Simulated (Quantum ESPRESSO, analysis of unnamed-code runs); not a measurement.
**V_Si (Si site 1) in SiC (P6_3mc): configuration coordinates (0/−1) (Quantum ESPRESSO)**

How strongly does a change of charge (0/−1) at V_Si (Si site 1) couple to the lattice of SiC (P6_3mc)? Model: a cell of 96 host atoms with 1 Si taken out and 1 V put in.

Main program and level: Quantum ESPRESSO 7.5; Quantum ESPRESSO plane-wave DFT, PBE, GBRV 1.5 PBE potentials; two charge states of a defect supercell and the line between their minima.

This is a report of a sequence of runs, with most program output left out.

### 1. The starting structure

The cell holds 96 atoms: 47 Si, 48 C and 1 V. Its edges and angles: a = 10.714 Å, b = 10.714 Å, c = 10.126 Å, α = 90.0°, β = 90.0°, γ = 120.0°. It derives from SiC. Nearest the centre at fractional (0.500, 0.500, 0.500): V73 at 0.01 Å, C92 at 1.88 Å, C67 at 1.88 Å, C45 at 1.90 Å, C88 at 1.90 Å, Si9 at 3.07 Å, Si3 at 3.08 Å, Si80 at 3.08 Å.

The host's cell was relaxed beforehand at this level; the supercell's shortest repeat is 10.1 Å, and it is sampled at the zone centre.

### 2. Relaxation at charge 0

Each charge is relaxed from slightly displaced atoms, without symmetry and at a held total moment; a net charge is offset by a uniform background.

The input, pw.in:

```
&CONTROL
  calculation = 'relax'
  prefix = 'pwscf'
  outdir = './tmp'
  pseudo_dir = './pseudo'
  tprnfor = .true.
  disk_io = 'low'
  nstep = 90
  forc_conv_thr = 0.00047
  etot_conv_thr = 0.0001
/
&SYSTEM
  ibrav = 0
  nat = 96
  ntyp = 3
  ecutwfc = 45
  ecutrho = 360
  nbnd = 205
  occupations = 'smearing'
  smearing = 'fd'
  degauss = 0.00073499
  nspin = 2
  starting_magnetization(1) = 0.125
  starting_magnetization(2) = 0.125
  starting_magnetization(3) = 0.0385
  tot_magnetization = 1
  nosym = .true.
/
&ELECTRONS
  conv_thr = 1d-07
  electron_maxstep = 100
  mixing_beta = 0.3
/
&IONS
  ion_dynamics = 'bfgs'
/
ATOMIC_SPECIES
Si    28.0850 si_pbe_v1.uspp.F.UPF
C     12.0110 c_pbe_v1.2.uspp.F.UPF
V     50.9415 v_pbe_v1.4.uspp.F.UPF
CELL_PARAMETERS angstrom
   9.2789705909    5.3572160377    0.0000000000
  -9.2789705909    5.3572160377    0.0000000000
   0.0000000000    0.0000000000   10.1255625179
ATOMIC_POSITIONS angstrom
Si     0.0000184523    0.0044811831    5.0571653253
Si    -1.5598539764    2.6717879571    5.0464026948
Si     1.5473972528    2.6987112475    5.0538942954
[... 1 atom line left out ...]
Si     0.0015811980    1.7717816675    2.5299057792
[... 3 atom lines left out ...]
Si     0.0023512821    3.5686733853    7.5553752906
[... 5 atom lines left out ...]
C      1.5281192614    2.6797501223    1.9168826967
[... 1 atom line left out ...]
C     -1.5561171547    2.7086142670    6.9707326355
C      1.5285057653    2.6797257623    6.9679490836
[... 1 atom line left out ...]
C      0.0100086976    1.8073165270    4.4243018882
[... 6 atom lines left out ...]
Si    -3.0967431277    5.3800689787    5.0548570190
[... 2 atom lines left out ...]
Si    -1.5531488320    4.4818386236    2.5401408841
[... 1 atom line left out ...]
Si    -3.0772082864    3.5713963561    7.6018774216
[... 9 atom lines left out ...]
C     -3.1229563911    5.3402449256    6.9647413368
[... 2 atom lines left out ...]
C     -1.5445308455    4.4412941829    4.4531740532
[... 4 atom lines left out ...]
Si     3.0906788831    5.3717048619    5.0614772621
[... 1 atom line left out ...]
Si     1.5466144695    4.4587177044    2.5258457308
[... 2 atom lines left out ...]
Si     3.1140992954    3.5496669850    7.5899988586
[... 6 atom lines left out ...]
C      3.0884621826    5.3549443829    1.8968336688
[... 2 atom lines left out ...]
C      3.1074869037    5.3551054117    6.9674269974
[... 1 atom line left out ...]
C      1.5396608183    4.4870713017    4.4157379261
[... 5 atom lines left out ...]
V     -0.0036870461    5.3577940591    5.0483696591
Si    -1.5691975149    8.0333242337    5.0467017628
Si     1.5218428790    8.0434092726    5.0603564137
Si    -3.0868922844    7.1281153017    2.5204736747
Si    -0.0149856612    7.1296550978    2.5332756754
Si     3.0812455626    7.1482957202    2.5354408955
Si    -1.5161176682    6.2291935327    7.6064452220
Si     1.5451527942    6.2498749224    7.5713787290
Si    -0.0069028914    8.9398413461    7.5918895107
[... 3 atom lines left out ...]
C      0.0200033978    5.3579228363    1.8789121598
[... 2 atom lines left out ...]
C      0.0120810847    5.3655045471    6.9625343103
C     -1.5621381242    8.0434906880    6.9490350337
C      1.5629027839    8.0167582942    6.9572344252
C     -3.0931005867    7.1230850426    4.4602663966
C      0.0219060857    7.1360009694    4.4460126394
C      3.0986703229    7.1037513339    4.4381927922
[... 2 atom lines left out ...]
C      0.0050164217    8.9286100617    9.5201333184
K_POINTS gamma
```

Command:

```console
> OMP_NUM_THREADS=1 mpirun -n 8 pw.x -in pw.in > pw.out
```

The job ended after 12 min (8 MPI ranks of Arm Neoverse V2, shared host; peak memory 3.1 GiB).

Relaxation path:

```csv
step,energy less that of the first step (eV)
0,0.0000
1,-0.8265
2,-0.9969
3,-1.0309
4,-1.0498
5,-1.0550
6,-1.0581
7,-1.0593
8,-1.0600
9,-1.0603
10,-1.0605
```

The atoms that moved most (Å):

| atom | dx | dy | dz | length |
| --- | --- | --- | --- | --- |
| C67 | 0.067 | -0.079 | -0.017 | 0.105 |
| C92 | -0.025 | 0.098 | -0.021 | 0.103 |
| C45 | -0.068 | -0.033 | -0.053 | 0.092 |
| Si84 | 0.029 | 0.050 | 0.011 | 0.059 |
| Si79 | -0.046 | 0.027 | -0.007 | 0.054 |
| C88 | -0.016 | 0.007 | 0.051 | 0.054 |
| C43 | 0.039 | -0.005 | 0.029 | 0.049 |
| C69 | -0.042 | -0.015 | 0.020 | 0.048 |

Levels next to the filling edge at the end (bands from 1, the run's own zero):

| spin | band | energy (eV) | filled by count |
| --- | --- | --- | --- |
| up | 193 | 8.849 | yes |
| up | 194 | 9.313 | yes |
| up | 195 | 9.361 | yes |
| up | 196 | 9.366 | yes |
| up | 197 | 10.792 | yes |
| up | 198 | 10.932 | no |
| up | 199 | 11.473 | no |
| up | 200 | 11.491 | no |
| up | 201 | 11.637 | no |
| up | 202 | 11.719 | no |
| down | 192 | 8.865 | yes |
| down | 193 | 8.868 | yes |
| down | 194 | 9.320 | yes |
| down | 195 | 9.369 | yes |
| down | 196 | 9.372 | yes |
| down | 197 | 11.374 | no |
| down | 198 | 11.558 | no |
| down | 199 | 11.562 | no |
| down | 200 | 11.674 | no |
| down | 201 | 11.691 | no |

From the first step to the last the energy fell by 1.061 eV, and the largest move was 0.10 Å (C67 and 1 other atom alike).

### 3. Relaxation at charge −1

The state with one electron more starts from the ideal cell with other random displacements.

The input, pw.in:

```
&CONTROL
  calculation = 'relax'
  prefix = 'pwscf'
  outdir = './tmp'
  pseudo_dir = './pseudo'
  tprnfor = .true.
  disk_io = 'low'
  nstep = 90
  forc_conv_thr = 0.00047
  etot_conv_thr = 0.0001
/
&SYSTEM
  ibrav = 0
  nat = 96
  ntyp = 3
  ecutwfc = 45
  ecutrho = 360
  nbnd = 206
  occupations = 'smearing'
  smearing = 'fd'
  degauss = 0.00073499
  nspin = 2
  starting_magnetization(1) = 0.125
  starting_magnetization(2) = 0.125
  starting_magnetization(3) = 0.0385
  tot_magnetization = 2
  tot_charge = -1
  nosym = .true.
/
&ELECTRONS
  conv_thr = 1d-07
  electron_maxstep = 100
  mixing_beta = 0.3
/
&IONS
  ion_dynamics = 'bfgs'
/
ATOMIC_SPECIES
Si    28.0850 si_pbe_v1.uspp.F.UPF
C     12.0110 c_pbe_v1.2.uspp.F.UPF
V     50.9415 v_pbe_v1.4.uspp.F.UPF
CELL_PARAMETERS angstrom
   9.2789705909    5.3572160377    0.0000000000
  -9.2789705909    5.3572160377    0.0000000000
   0.0000000000    0.0000000000   10.1255625179
ATOMIC_POSITIONS angstrom
Si    -0.0083287189   -0.0058414546    5.0340260680
Si    -1.5229585111    2.6930730044    5.0750301138
[... 42 atom lines left out ...]
C     -1.5440374958    4.4392764197    4.4286938147
[... 21 atom lines left out ...]
C      1.5231331514    4.4491673120    4.4144161868
[... 5 atom lines left out ...]
V      0.0123086803    5.3511910154    5.0482248076
[... 14 atom lines left out ...]
C     -0.0180620413    5.3607498863    6.9614470232
[... 3 atom lines left out ...]
C     -0.0038919166    7.1525106008    4.4408964106
[... 3 atom lines left out ...]
C     -0.0379877789    8.9343514982    9.4748161917
K_POINTS gamma
```

Run time: 15 min. Hardware: 8 MPI ranks; peak memory 3.1 GiB; 2 h of CPU time.

The steps of the relaxation:

```csv
step,energy less that of the first step (eV)
0,0.0000
1,-0.9280
2,-1.1732
3,-1.2178
4,-1.2461
5,-1.2525
6,-1.2573
7,-1.2597
8,-1.2614
9,-1.2624
10,-1.2633
11,-1.2638
12,-1.2641
13,-1.2643
14,-1.2644
15,-1.2644
```

The atoms that moved most (Å):

```csv
atom,dx,dy,dz,length
C67,0.138,-0.054,-0.023,0.150
C45,-0.125,-0.044,-0.037,0.137
C92,0.000,0.126,-0.049,0.135
C88,0.014,-0.005,0.072,0.073
V73,-0.016,0.005,-0.062,0.064
Si30,-0.058,-0.016,0.015,0.062
Si2,-0.042,-0.026,-0.016,0.052
C43,0.009,0.036,-0.037,0.052
```

Levels next to the filling edge at the end (bands from 1, the run's own zero):

```csv
spin,band,energy (eV),filled by count
up,194,9.317,yes
up,195,9.364,yes
up,196,9.364,yes
up,197,11.195,yes
up,198,11.196,yes
up,199,11.551,no
up,200,11.551,no
up,201,11.661,no
up,202,11.716,no
up,203,11.716,no
down,192,9.028,yes
down,193,9.028,yes
down,194,9.336,yes
down,195,9.386,yes
down,196,9.386,yes
down,197,11.622,no
down,198,11.622,no
down,199,11.702,no
down,200,11.705,no
down,201,11.706,no
```

First to last step the energy falls by 1.264 eV; the largest move, 0.15 Å, is that of C67.

### 4. Single points along the line

The straight line between the two minima reduces the change of structure to one coordinate; points past both ends test how harmonic the wells are.

R(λ) = R₀ + λ (R₁ − R₀), centre of mass held: λ = 0 is the minimum of charge −1, λ = 1 that of charge 0. One of the runs, charge 0 at λ = 0:

The input, pw.in:

```
&CONTROL
  calculation = 'scf'
  prefix = 'pwscf'
  outdir = './tmp'
  pseudo_dir = './pseudo'
  tprnfor = .true.
  disk_io = 'low'
/
&SYSTEM
  ibrav = 0
  nat = 96
  ntyp = 3
  ecutwfc = 45
  ecutrho = 360
  nbnd = 205
  occupations = 'smearing'
  smearing = 'fd'
  degauss = 0.00073499
  nspin = 2
  starting_magnetization(1) = 0.125
  starting_magnetization(2) = 0.125
  starting_magnetization(3) = 0.0385
  tot_magnetization = 1
  nosym = .true.
/
&ELECTRONS
  conv_thr = 1d-07
  electron_maxstep = 100
  mixing_beta = 0.3
  startingpot = 'file'
  startingwfc = 'file'
/
ATOMIC_SPECIES
Si    28.0850 si_pbe_v1.uspp.F.UPF
C     12.0110 c_pbe_v1.2.uspp.F.UPF
V     50.9415 v_pbe_v1.4.uspp.F.UPF
CELL_PARAMETERS angstrom
   9.2789705909    5.3572160377    0.0000000000
  -9.2789705909    5.3572160377    0.0000000000
   0.0000000000    0.0000000000   10.1255625179
ATOMIC_POSITIONS angstrom
Si    -0.0039322183    0.0033128659    5.0587699708
Si    -1.5654043031    2.6674569345    5.0585413381
[... 42 atom lines left out ...]
C     -1.6689050006    4.3950998542    4.3918394726
[... 21 atom lines left out ...]
C      1.6610497383    4.3953469246    4.3916812534
[... 5 atom lines left out ...]
V     -0.0038244714    5.3559968074    4.9862446087
[... 6 atom lines left out ...]
Si     1.5381882334    6.2464984437    7.5956907045
[... 7 atom lines left out ...]
C     -0.0041266670    5.3561314263    7.0330923384
[... 3 atom lines left out ...]
C     -0.0038093094    7.2784294439    4.3921141999
[... 3 atom lines left out ...]
C     -0.0037564808    8.9251382473    9.4962967614
K_POINTS gamma
```

The job ended after 74 s (8 MPI ranks; peak memory 3.3 GiB).

Energies over each state's relaxed minimum (eV):

```csv
λ,Q (amu½ Å),charge 0,charge −1
-0.5,-0.290,0.3658,0.0368
0,0.000,0.1634,0.0000
0.33,0.191,0.0734,0.0156
0.67,0.389,0.0177,0.0636
1,0.580,0.0000,0.1398
1.5,0.870,0.0426,0.3073
```

The 10 points took 13 min together.

### 5. Configuration-coordinate diagram

Each curve is fitted by a parabola E = ½ Ω² Q² through its minimum; S = relaxation energy / ħΩ.

ΔQ = 0.580 amu½ Å, ΔR = 0.134 Å, modal mass 18.7 amu.

```
    state  ħΩ (meV)  relaxation energy (eV)     S  largest miss (meV)
 charge 0      63.6                   0.163  2.57                 1.8
charge −1      58.4                   0.140  2.39                 2.4
```

### 6. What came out

| Property | Result |
| --- | --- |
| ΔQ | 0.58 amu½ Å |
| relaxation energy of charge 0 | 0.16 eV |
| relaxation energy of charge minus 1 | 0.14 eV |
| Huang–Rhys factor of charge minus 1 | 2.4 |

In words: The change of charge moves the atoms by ΔQ = 0.58 amu½ Å, and the cell's lattice takes up 0.16 eV (charge 0) and 0.14 eV (charge −1). From the minimum of charge −1 to that of charge 0 the largest moves are 0.05 to 0.06 Å, by 3 C atoms, 2.0 Å from the defect's centre. These are differences at fixed charge from uncorrected cell energies; ions beyond the cell can't answer, so in an ionic host they are too small. No level is placed here, since that needs the host's edges and a correction. The runs told in this session's steps took 40 min of wall time together, on 8 MPI ranks. Limits: one start from small random displacements, which can miss a deeper distorted minimum; one cell of 96 atoms at the zone centre, images 10.1 Å apart; that one point can miss the host's band edges, so a level near an edge may be bound by the sampling alone; PBE makes the gap too small and tends to spread out bound carriers.

[Logs are printed without paths, hosts, clocks, repeated set-up lines and the standing remarks that a program may print on its own settings, such as how far it seeks lower states.]

[Hosts, paths, dates, database ids (printed as entryN), source tags and the programs' standing remarks are cut or masked in the printed files.]
